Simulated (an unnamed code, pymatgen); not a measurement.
## Li₂ScBr₄, a series: Sc on site 2 exchanged with Li on site 3

Space group P-42m (no. 111), a = 5.9274 Å, c = 6.1885 Å.

```csv
site,atom,x,y,z
4n,Br,3/4,3/4,0.2612
1a,Sc,0,0,0
2f,Li,1/2,0,1/2
```

A made-up structure: cell and coordinates come from a PBE relaxation of a made-up starting structure.

Simulated with pymatgen: kinematic powder X-ray diffraction, neutral independent atoms without anomalous dispersion, Lorentz-polarisation factor of an unpolarised beam without monochromator; isotropic B of 0.45 Å² (Br), 0.65 Å² (Sc) and 0.73 Å² (Li).

Radiation: Cu Kα (mean) X-rays, λ = 1.54184 Å; lines of intensity 0.1 or more. Sites are counted in the order of the table. The series: Sc on site 2 exchanged with Li on site 3. At x = 0.3 the mixed sites hold 0.7 Sc, 0.3 Li (multiplicity 1); 0.85 Li, 0.15 Sc (multiplicity 2), and the other members scale with x.

Line positions don't change along the series; relative intensities do.

| 2θ (°) | hkl | x = 0 | 0.02 | 0.08 | 0.3 |
| --- | --- | --- | --- | --- | --- |
| 14.31 | 001 | 0.1 | 0.1 | <0.1 | 0.1 |
| 14.95 | 100 | 3.7 | 3.5 | 3.2 | 2.0 |
| 20.75 | 101 | 3.3 | 3.1 | 2.8 | 1.8 |
| 21.20 | 110 | 0.9 | 0.8 | 0.6 | <0.1 |
| 25.67 | 111 | 100.0 | 100.0 | 100.0 | 100.0 |
| 28.85 | 002 | 12.1 | 12.1 | 12.1 | 12.1 |
| 30.15 | 200 | 22.0 | 22.0 | 22.0 | 22.0 |
| 32.65 | 102 | 0.9 | 0.9 | 0.8 | 0.5 |
| 33.53 | 201 | 1.4 | 1.4 | 1.1 | 0.5 |
| 33.81 | 210 | 0.8 | 0.8 | 0.7 | 0.5 |
| 36.08 | 112 | 1.2 | 1.1 | 1.0 | 0.8 |
| 36.89 | 211 | 1.3 | 1.3 | 1.1 | 0.7 |
| 42.22 | 202 | 32.2 | 32.2 | 32.2 | 32.2 |
| 43.17 | 220 | 15.3 | 15.3 | 15.3 | 15.3 |
| 43.89 | 003 | 0.5 | 0.5 | 0.5 | 0.3 |
| 45.03 | 212 | 0.7 | 0.7 | 0.6 | 0.4 |
| 45.93 | 300 | 0.2 | 0.2 | 0.1 | <0.1 |
| 46.62 | 103 | 0.3 | 0.3 | 0.3 | 0.2 |
| 48.36 | 301 | 0.3 | 0.3 | 0.2 | 0.1 |
| 48.57 | 310 | 0.1 | 0.1 | 0.1 | <0.1 |
| 49.23 | 113 | 14.8 | 14.8 | 14.8 | 14.8 |

Among lines that reach an intensity of 2 and stay in both lists, at x = 0.3 100 falls most (3.7 to 2.0). Each list is scaled to its own strongest line, so a change of that line moves all others; ratios of lines are what counts.

The contrast between Sc and Li is 18 electrons for X-rays and 14.19 fm for neutrons (12.29 and -1.9 fm).

**Question.** A further sample has I(111) = 100.00 and I(100) = 2.24. What is x?

The ratio I(111)/I(100) runs 27.322 at 0, 28.249 at 0.02, 31.546 at 0.08, 50.251 at 0.3. The sample's 44.643 interpolates to 0.244 on a logarithmic scale of the ratio; the value used was 0.25.

The same ends with neutrons of λ = 1 Å (isotropic B of 1.19 Å² (Br), 1.36 Å² (Sc) and 2.16 Å² (Li)), 2θ from 0° to 30°, the lines of either list (24 at most); a dash means under 0.1:

| 2θ (°) | hkl | x = 0 | 0.3 |
| --- | --- | --- | --- |
| 9.27 | 001 | 20.2 | 3.2 |
| 9.68 | 100 | 27.9 | 11.9 |
| 13.41 | 101 | 28.7 | 12.3 |
| 13.70 | 110 | 23.4 | 5.2 |
| 16.57 | 111 | 100.0 | 100.0 |
| 18.60 | 002 | 8.2 | 8.2 |
| 19.43 | 200 | 15.5 | 15.5 |
| 21.00 | 102 | 11.3 | 4.8 |
| 21.56 | 201 | 22.6 | 6.3 |
| 21.75 | 210 | 10.5 | 4.5 |
| 23.17 | 112 | 16.3 | 4.3 |
| 23.68 | 211 | 17.5 | 7.5 |
| 27.02 | 202 | 55.7 | 55.7 |
| 27.61 | 220 | 27.0 | 27.0 |
| 28.05 | 003 | 4.7 | 1.7 |
| 28.76 | 212 | 11.4 | 4.9 |
| 29.18 | 221 | 7.2 | 1.1 |
| 29.32 | 300 | 2.7 | 1.2 |
| 29.74 | 103 | 5.3 | 2.3 |

Measured cost of this study's runs, whether or not they are used above (Li2ScBr4), all on 4 threads of Intel Xeon 6975P-C (Granite Rapids), shared host:

| program | run | level | atoms | k-mesh | cutoff | runs | wall time |
| --- | --- | --- | --- | --- | --- | --- | --- |
| pymatgen | X-ray powder pattern | – | – | – | – | 5 | 0.93 to 0.99 s each |
| pymatgen | neutron powder pattern | – | – | – | – | 2 | 0.92 to 1 s each |
| unnamed code | cell relaxation | PBE | 7 | 5×5×4 | 420 eV | 1 | 12 s |

[Logs are printed without paths, hosts, clocks, repeated set-up lines and the standing remarks that a program may print on its own settings, such as how far it seeks lower states.]

[A formula made up here can match a known compound.]
